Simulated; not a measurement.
## I(V) of Ru(0001) / 4.5 Å / 7 layers Tc(0001) / 4.5 Å / Ru(0001)

Wanted: I(V), the biased transmission and the potential profile of Ru(0001) / 4.5 Å / 7 layers Tc(0001) / 4.5 Å / Ru(0001).

Program: an electronic-structure code. Level of theory: plane-wave DFT, PBE, PAW files; density and current solved under bias between two reservoirs (Landauer), atoms on ideal sites; PAW set dft+soft_1. Results are calculated unless marked as measured.

## (1) Set-up

The cell holds 31 atoms: 24 Ru and 7 Tc. Its edges and angles: a = 2.706 Å, b = 2.706 Å, c = 83.631 Å, α = 90.0°, β = 90.0°, γ = 120.0°. It derives from Ru and Tc. Regions: left lead, 12 atoms (12 Ru); right lead, 12 atoms (12 Ru); film, 7 atoms (7 Tc). Vacuum lies along c.

## (2) With a voltage probe of 100 meV

The density is solved on a 8×8 mesh with one point along the slab's normal, since vacuum closes the cell; the transmission takes a finer 16×16 mesh, because tunnelling weighs small parts of the zone. The current is taken at 300 K, and the energy step of 0.036 eV resolves that Fermi function; the density is filled with the wider smearing of 0.1 eV, which the coarser mesh needs. The outer part of each lead acts as a reservoir. The middle film gets a voltage probe: a level width of 0.1 eV and a Fermi level of its own, at which no net current enters it.

The input, input.yaml:

```yaml
crystal:
  lattice:
    - [2.7058, 0.0, 0.0]
    - [-1.3529, 2.3432915376, 0.0]
    - [0.0, 0.0, 83.6305393632]
  atoms:
    - { symbol: Ru, position: [0.3333333333, 0.6666666667, 0.083701481] }
    - { symbol: Ru, position: [0.6666666667, 0.3333333333, 0.1093015789] }
    - { symbol: Ru, position: [0.3333333333, 0.6666666667, 0.1349016769] }
    - { symbol: Ru, position: [0.6666666667, 0.3333333333, 0.1605017749] }
    - { symbol: Ru, position: [0.3333333333, 0.6666666667, 0.1861018728] }
    - { symbol: Ru, position: [0.6666666667, 0.3333333333, 0.2117019708] }
    - { symbol: Ru, position: [0.3333333333, 0.6666666667, 0.2373020687] }
    - { symbol: Ru, position: [0.6666666667, 0.3333333333, 0.2629021667] }
    - { symbol: Ru, position: [0.3333333333, 0.6666666667, 0.2885022646] }
    - { symbol: Ru, position: [0.6666666667, 0.3333333333, 0.3141023626] }
    - { symbol: Ru, position: [0.3333333333, 0.6666666667, 0.3397024606] }
    - { symbol: Ru, position: [0.6666666667, 0.3333333333, 0.3653025585] }
    - { symbol: Tc, position: [0.3333333333, 0.6666666667, 0.4191106534] }
    - { symbol: Tc, position: [0.6666666667, 0.3333333333, 0.446073769] }
    - { symbol: Tc, position: [0.3333333333, 0.6666666667, 0.4730368845] }
    - { symbol: Tc, position: [0.6666666667, 0.3333333333, 0.5] }
    - { symbol: Tc, position: [0.3333333333, 0.6666666667, 0.5269631155] }
    - { symbol: Tc, position: [0.6666666667, 0.3333333333, 0.553926231] }
    - { symbol: Tc, position: [0.3333333333, 0.6666666667, 0.5808893466] }
    - { symbol: Ru, position: [0.6666666667, 0.3333333333, 0.6346974415] }
    - { symbol: Ru, position: [0.3333333333, 0.6666666667, 0.6602975394] }
    - { symbol: Ru, position: [0.6666666667, 0.3333333333, 0.6858976374] }
    - { symbol: Ru, position: [0.3333333333, 0.6666666667, 0.7114977354] }
    - { symbol: Ru, position: [0.6666666667, 0.3333333333, 0.7370978333] }
    - { symbol: Ru, position: [0.3333333333, 0.6666666667, 0.7626979313] }
    - { symbol: Ru, position: [0.6666666667, 0.3333333333, 0.7882980292] }
    - { symbol: Ru, position: [0.3333333333, 0.6666666667, 0.8138981272] }
    - { symbol: Ru, position: [0.6666666667, 0.3333333333, 0.8394982251] }
    - { symbol: Ru, position: [0.3333333333, 0.6666666667, 0.8650983231] }
    - { symbol: Ru, position: [0.6666666667, 0.3333333333, 0.8906984211] }
    - { symbol: Ru, position: [0.3333333333, 0.6666666667, 0.916298519] }
kpoints:
  mp_grid: { grid: [8, 8, 1] }
hamiltonian:
  xc: pbe
  pseudopotentials: { kind: paw, paw: { Ru: "soft_1/Ru.paw" } }
scf:
  occupations: { method: fermi_dirac, width: 0.1 }
  max_iter: 80
output:
  current_voltage:
    leads: [[5, 7], [24, 26]]
    bias: [0.5]
    kmesh: [16, 16]
    de: 0.036
    electrode_ends: [11, 19]
    voltage_probe: { sites: [12, 18], broadening: 0.1 }
  write_potential: true
  write_density: true
  volumetric_format: npy
```

The run is started by

```sh
$ dft run input.yaml --threads 4 --pin off --max-ram 15360MiB --backend cpu --events-out ev --progress --plain --runs-dir out
```

Numbers of over 12 decimals in the logs are rounded to 6 here.

What it wrote:

```text
Engine: dft, aarch64-unknown-linux-gnu
Pseudopotentials: kind: paw
Pseudopotential: Ru, paw, valence charge 16, recommended cutoff 420 eV (normal), soft_1/Ru.paw
Pseudopotential: Tc, paw, valence charge 15, recommended cutoff 500 eV (normal), Tc.paw
Functional definition: PBE
  parameter kappa = 0.804
  parameter beta = 0.066725
  exchange = pbe_x(kappa = kappa, mu = beta*pi^2/3)
  correlation = pbe_c(beta = beta)
Crystal: 31 atoms, lattice volume = 530.258 Å³
Basis set: ecut = 500 eV, 13217 PW (Γ)
Bands: 294, of which v1, the nominal top of the filled ones, is band 245 counted from 1 (244 counted from 0)
Symmetry: 12 space group operations
Space group: P-6m2 (ITA 187), of the structure as read, at distance tolerance 8.1e-5 Å
k-points: 10 of 64 (time reversal used)
Non-local potential: Ru, projectors of the file, l = 0: 3, l = 1: 2, l = 2: 2, l = 3: 1
Non-local potential: Tc, projectors of the file, l = 0: 3, l = 1: 3, l = 2: 2, l = 3: 2
PAW form: soft (Blöchl's): semilocal exchange-correlation on the pseudo side does not see the compensation charge
PAW one-centre angular grid: Ru, 590 points (default); XC on 64 Gauss nodes
PAW one-centre angular grid: Tc, 590 points (default); XC on 64 Gauss nodes
Initial wavefunctions: pseudopotential atomic-orbital guess
Functional: x = pbe(κ = 0.804, μ = 0.219515), c = pbe(β = 0.066725)
SCF iter   1: F=—  HF=-178912.968007 eV  |F-HF|=—  |Δ(HF+E_count)|=         —  Δρ=1.73e-1  dr2=2.63e4  ethr=3.10e-3  ⟨swp⟩=7.0  Hψ=10978  notcnv=0  defer=14
preconditioner: auto → LDOS  [metal: Δε(μ)=0.018 eV  Ē_g=5.188 eV  σ=0.100 eV  W_gap=0.05  n_scr=112 (ndim 8)  ℏωp=25.0 eV  f_vac=0.160  D(μ)=31.01/eV (n_scr^D=380)  β→1.0]
SCF iter   2: F=—  HF=-178886.702589 eV  |F-HF|=—  |Δ(HF+E_count)|=    2.63e1  Δρ=1.01e-1  dr2=1.59e2  ethr=3.10e-3  ⟨swp⟩=4.1  Hψ=8101  notcnv=0  defer=26
SCF iter   3: F=—  HF=-178872.559457 eV  |F-HF|=—  |Δ(HF+E_count)|=    1.41e1  Δρ=3.17e-2  dr2=4.04e1  ethr=3.10e-3  ⟨swp⟩=3.1  Hψ=7849  notcnv=0  defer=42
SCF iter   4: F=—  HF=-178870.483754 eV  |F-HF|=—  |Δ(HF+E_count)|=    2.08e0  Δρ=5.97e-3  dr2=1.92e0  ethr=3.10e-3  ⟨swp⟩=2.4  Hψ=4953  notcnv=0  defer=39
SCF iter   5: F=—  HF=-178870.414982 eV  |F-HF|=—  |Δ(HF+E_count)|=   6.88e-2  Δρ=2.73e-3  dr2=4.29e-1  ethr=3.92e-4  ⟨swp⟩=2.6  Hψ=4600  notcnv=0  defer=39
SCF iter   6: F=—  HF=-178870.397631 eV  |F-HF|=—  |Δ(HF+E_count)|=   1.74e-2  Δρ=8.13e-4  dr2=3.98e-2  ethr=8.77e-5  ⟨swp⟩=1.9  Hψ=3693  notcnv=0  defer=39
SCF iter   7: F=—  HF=-178870.397349 eV  |F-HF|=—  |Δ(HF+E_count)|=   2.81e-4  Δρ=3.01e-4  dr2=2.32e-3  ethr=8.15e-6  ⟨swp⟩=2.2  Hψ=4098  notcnv=0  defer=39
SCF iter   8: F=—  HF=-178870.397367 eV  |F-HF|=—  |Δ(HF+E_count)|=   1.77e-5  Δρ=1.08e-4  dr2=2.75e-4  ethr=4.74e-7  ⟨swp⟩=2.1  Hψ=4119  notcnv=0  defer=39
SCF iter   9: F=—  HF=-178870.397371 eV  |F-HF|=—  |Δ(HF+E_count)|=   4.09e-6  Δρ=4.64e-5  dr2=4.67e-5  ethr=5.63e-8  ⟨swp⟩=2.8  Hψ=4822  notcnv=0  defer=39
SCF iter  10: F=—  HF=-178870.397019 eV  |F-HF|=—  |Δ(HF+E_count)|=   3.52e-4  Δρ=2.14e-5  dr2=9.97e-6  ethr=9.55e-9  ⟨swp⟩=2.5  Hψ=4665  notcnv=0  defer=39
SCF iter  11: F=—  HF=-178870.397020 eV  |F-HF|=—  |Δ(HF+E_count)|=   9.35e-7  Δρ=1.18e-5  dr2=2.01e-6  ethr=2.04e-9  ⟨swp⟩=2.9  Hψ=4878  notcnv=0  defer=39
SCF iter  12: F=—  HF=-178870.397020 eV  |F-HF|=—  |Δ(HF+E_count)|=   3.10e-7  Δρ=3.52e-6  dr2=1.57e-7  ethr=4.10e-10  ⟨swp⟩=2.8  Hψ=4816  notcnv=0  defer=39
SCF iter  13: F=-178870.397020 eV  HF=-178870.397020 eV  |F-HF|=6.96e-9  |Δ(HF+E_count)|=   5.88e-9  Δρ=1.72e-6  dr2=2.14e-8  ethr=2.04e-11  ⟨swp⟩=8.1  Hψ=7817  notcnv=0
SCF 1 converged in 13 iterations: F = -178870.397020 eV  dr2 = 2.14e-8
  greatest PAW one-centre occupation: 1.000 electrons in one spin orbital (limit 2), on the Ru atom at site 21 (counted from 0), in its partial waves of l = 0
bias +0 V, iteration  1: dr2 3.52e-1 eV, mean Fermi level 17.6250 eV
bias +0 V, iteration  2: dr2 8.58e-3 eV, mean Fermi level 17.6270 eV
bias +0 V, iteration  3: dr2 1.58e-3 eV, mean Fermi level 17.6269 eV
bias +0 V, iteration  4: dr2 1.38e-4 eV, mean Fermi level 17.6274 eV
bias +0 V, iteration  5: dr2 6.40e-6 eV, mean Fermi level 17.6275 eV
bias +0 V, iteration  6: dr2 1.44e-6 eV, mean Fermi level 17.6276 eV
bias +0 V, iteration  7: dr2 3.20e-7 eV, mean Fermi level 17.6276 eV
bias +0 V, iteration  8: dr2 3.78e-8 eV, mean Fermi level 17.6276 eV
transmission: 228 of 2280 steps passed
transmission: 456 of 2280 steps passed
[...]
transmission: 2280 of 2280 steps passed
bias +0.5 V, iteration  1: dr2 1.03e3 eV, mean Fermi level 17.6431 eV
bias +0.5 V, iteration  2: dr2 2.00e2 eV, mean Fermi level 17.6339 eV
bias +0.5 V, iteration  3: dr2 3.28e0 eV, mean Fermi level 17.6299 eV
bias +0.5 V, iteration  4: dr2 1.44e-2 eV, mean Fermi level 17.6296 eV
bias +0.5 V, iteration  5: dr2 2.10e-3 eV, mean Fermi level 17.6300 eV
bias +0.5 V, iteration  6: dr2 9.72e-5 eV, mean Fermi level 17.6299 eV
bias +0.5 V, iteration  7: dr2 1.19e-5 eV, mean Fermi level 17.6299 eV
bias +0.5 V, iteration  8: dr2 9.11e-7 eV, mean Fermi level 17.6299 eV
bias +0.5 V, iteration  9: dr2 9.32e-8 eV, mean Fermi level 17.6299 eV
transmission: 228 of 2280 steps passed
transmission: 456 of 2280 steps passed
[...]
transmission: 2280 of 2280 steps passed
bias +0.5 V, iteration  1: dr2 4.30e0 eV, mean Fermi level 17.6198 eV
bias +0.5 V, iteration  2: dr2 5.06e-1 eV, mean Fermi level 17.6197 eV
bias +0.5 V, iteration  3: dr2 3.88e-3 eV, mean Fermi level 17.6204 eV
bias +0.5 V, iteration  4: dr2 2.95e-4 eV, mean Fermi level 17.6204 eV
bias +0.5 V, iteration  5: dr2 1.87e-5 eV, mean Fermi level 17.6204 eV
bias +0.5 V, iteration  6: dr2 1.04e-6 eV, mean Fermi level 17.6204 eV
bias +0.5 V, iteration  7: dr2 2.54e-7 eV, mean Fermi level 17.6204 eV
bias +0.5 V, iteration  8: dr2 1.86e-8 eV, mean Fermi level 17.6204 eV
transmission: 228 of 2280 steps passed
transmission: 456 of 2280 steps passed
[...]
transmission: 2280 of 2280 steps passed
bias +0.5 V, iteration  1: dr2 1.27e0 eV, mean Fermi level 17.6260 eV
bias +0.5 V, iteration  2: dr2 1.74e-1 eV, mean Fermi level 17.6261 eV
bias +0.5 V, iteration  3: dr2 2.41e-3 eV, mean Fermi level 17.6257 eV
bias +0.5 V, iteration  4: dr2 8.79e-5 eV, mean Fermi level 17.6257 eV
bias +0.5 V, iteration  5: dr2 8.14e-6 eV, mean Fermi level 17.6257 eV
bias +0.5 V, iteration  6: dr2 4.28e-7 eV, mean Fermi level 17.6257 eV
bias +0.5 V, iteration  7: dr2 4.83e-8 eV, mean Fermi level 17.6257 eV
transmission: 228 of 2280 steps passed
transmission: 456 of 2280 steps passed
[...]
transmission: 2280 of 2280 steps passed
WARN: The output density's exchange-correlation potential varies sharply where the density is thin. Do not read a vacuum level from v_tot or v_xc, or from such a field of the output density. On a cell that repeats whose density bears no net charge and no dipole along the vacuum's axis use v_es (v_loc + v_h of the components); under efield.dipole_correction with no amplitude use v_es + v_field, which holds any externa [...]
SCF converged after 13 iterations
Free energy (F): -178870.397020 eV
Harris-Foulkes:  -178870.397020 eV  (|F-HF|=6.96e-9)
Internal energy: -178869.417684 eV  (E = F + TS)
E sigma→0 (E₀):  -178869.907352 eV
Entropy (-TS):   -0.979336 eV (-31.591 meV/atom)
Fermi energy:    17.620098 eV
--- Per-component energies (eV) ---
  E_band       = -4345.799996
  E_kinetic    = 15397.605360
  E_local      = -679451.166121  (includes V_loc(G=0)·N_el)
  E_nonlocal   = 11907.793394
  E_hartree    = 331360.747659
  E_xc         = -5748.697848
  E_vxc        = -7213.556315  (∫ρ·V_xc dr)
  E_paw        = -106984.553001  (= ΣΔE_a)
  E_vpaw       = -7708.009701  (= ΣTr[D̂ρ^β])
  E_aug_tail   = 0.015662  (compensation charges beyond the density's cutoff)
  E_ewald      = 254648.837212
  E_smearing   = -0.979336  (= −TS)
  E_closure    = 0.000000  (closes the sum)
  Σ components = -178870.397020   (vs F -178870.397020, Δ=0.00e0)
--- Band table (eV; the first three rows and the last of 10) ---
  k-point 0: bands = [... 241 lower, 16.5732, 16.5732, 16.6213, 16.6213, 16.6213, 16.6213, 16.6323, 16.9566, ... 45 higher]
  k-point 1: bands = [... 241 lower, 16.4479, 16.4637, 16.5136, 16.5136, 16.5182, 16.5979, 16.6278, 16.6339, ... 45 higher]
  k-point 2: bands = [... 241 lower, 16.9950, 16.9956, 17.0377, 17.0385, 17.1396, 17.1396, 17.1566, 17.2468, ... 45 higher]
  k-point 9: bands = [... 241 lower, 18.0804, 18.2766, 18.2767, 18.2933, 18.2934, 18.5420, 18.5420, 18.5778, ... 45 higher]
--- Current–voltage curve ---
  leads      : [5, 7] from 7.00 to 30.55 and [24, 26] from 53.08 to 76.63 Å, reservoirs outside 21.99 and 61.64
  electrodes : end at 30.55 and 53.08 Å
  density    : 475 bands, filled at a thermal energy of 1.000e-1 eV; current at 300 K
  bias (V)   current (A)   every other point   every other energy   edges, levels   drop (V)   electrons moved   misfit (meV)   iterations
        +0      0.0000e0            0.0000e0             0.0000e0        0.0000e0     +0.000            0.00e0           59.7   8
      +0.5     4.1702e-6           5.3549e-6            4.1664e-6       4.5097e-9     +0.451           2.51e-3           66.0   24
  At 0 V the conductance is 7.5908e-6 S, 1.1972e14 S/m².
```

The job ended after 21 min (4 threads of Arm Neoverse V2, shared host; peak memory 7.2 GiB).

Numbers from this step:

```yaml
free_energy: -178870.3970 eV
energy_at_zero_smearing: -178869.9074 eV
fermi_energy: 17.62 eV
conductance_at_0_v: 1.20e14 S/m²
conductance_at_0_v_per_cell: 0.09797 G₀
current_at_0p5_v: 4.17e-6 A
voltage_drop_at_0p5_v: 0.4509 V
cell_area: 6.340 Å²
i_v_at_the_lowest_positive_bias_per_cell: 0.1076 G₀
```

Cell area 6.340 Å². The current through one cell, I by bias:

```tsv
bias (V)	current through one cell, I (μA)
0.000	0
0.500	4.17
```

Curves for up to five of the biases; the window between the two Fermi levels is ±V/2. Transmission per spin, zone mean against energy, zero at the mean Fermi level; read off at these points:

```tsv
energy (eV)	0 V	0.5 V
-0.540	-	0.0117
-0.504	-	0.0120
-0.468	-	0.0124
-0.432	-	0.0122
-0.396	-	0.0113
-0.360	-	0.0182
-0.324	-	0.0182
-0.288	0.0246	0.0181
-0.252	0.0252	0.0177
-0.216	0.0257	0.0192
-0.180	0.0261	0.0203
-0.144	0.0257	0.0214
-0.108	0.0246	0.0218
-0.072	0.0225	0.0213
-0.036	0.0203	0.0204
0.000	0.0188	0.0197
0.036	0.0183	0.0193
0.072	0.0195	0.0191
0.108	0.0198	0.0193
0.144	0.0205	0.0201
0.180	0.0221	0.0214
0.216	0.0260	0.0227
0.252	0.0321	0.0230
0.288	0.0278	0.0234
0.324	-	0.0235
0.360	-	0.0228
0.396	-	0.0182
0.432	-	0.0170
0.468	-	0.0135
0.504	-	0.0172
0.540	-	0.0176
```

Table of open channels of the leads at 0 V, zone mean by energy, zero at the Fermi level:

```tsv
energy (eV)	channels left	channels right
-0.288	1.45	1.45
-0.252	1.5	1.5
-0.216	1.5	1.5
-0.180	1.55	1.55
-0.144	1.45	1.45
-0.108	1.45	1.45
-0.072	1.45	1.45
-0.036	1.48	1.48
0.000	1.48	1.48
0.036	1.31	1.31
0.072	1.31	1.31
0.108	1.34	1.34
0.144	1.29	1.29
0.180	1.34	1.34
0.216	1.48	1.48
0.252	1.48	1.48
0.288	1.48	1.48
```

Table of Hartree potential energy less that at 0 V, planar mean, 0.5 V by z:

```tsv
z (Å)	Hartree potential energy less that at 0 V, planar mean, 0.5 V (eV)
0.0	-0.00384
2.5	0.117
5.0	0.230
7.5	0.248
10.0	0.247
12.5	0.243
15.0	0.238
17.5	0.231
20.0	0.228
22.5	0.219
25.0	0.215
27.5	0.210
30.0	0.219
32.5	0.145
35.0	0.0324
37.5	0.0350
40.0	0.0218
42.5	0.0155
45.0	0.00574
47.5	8.6e-4
50.0	-0.0568
52.5	-0.226
55.0	-0.228
57.5	-0.231
60.0	-0.230
62.5	-0.231
65.0	-0.232
67.5	-0.240
70.0	-0.247
72.5	-0.250
75.0	-0.252
77.5	-0.254
80.0	-0.178
82.5	-0.0584
```

The biased cycles converged, and the potential of a lead differs from one period to the next by at most 66 meV, more than the few hundredths of an eV wanted.

By hand: at 0.5 V the transmission averages 0.0205 per spin between −V/2 and V/2, so I ≈ G0 T V = 7.748×10⁻⁵ S × 0.0205 × 0.5 V = 7.9e-7 A, against 4.2e-6 A from the program's sum. The listed transmission is the coherent part alone; the rest of the current passes by way of the voltage probe.

(Continued in part 2 of 2.)

[Logs are printed without paths, hosts, clocks, repeated set-up lines and the standing remarks that a program may print on its own settings, such as how far it seeks lower states.]

[Hosts, paths, dates, database ids (printed as entryN), source tags and the programs' standing remarks are cut or masked in the printed files.]
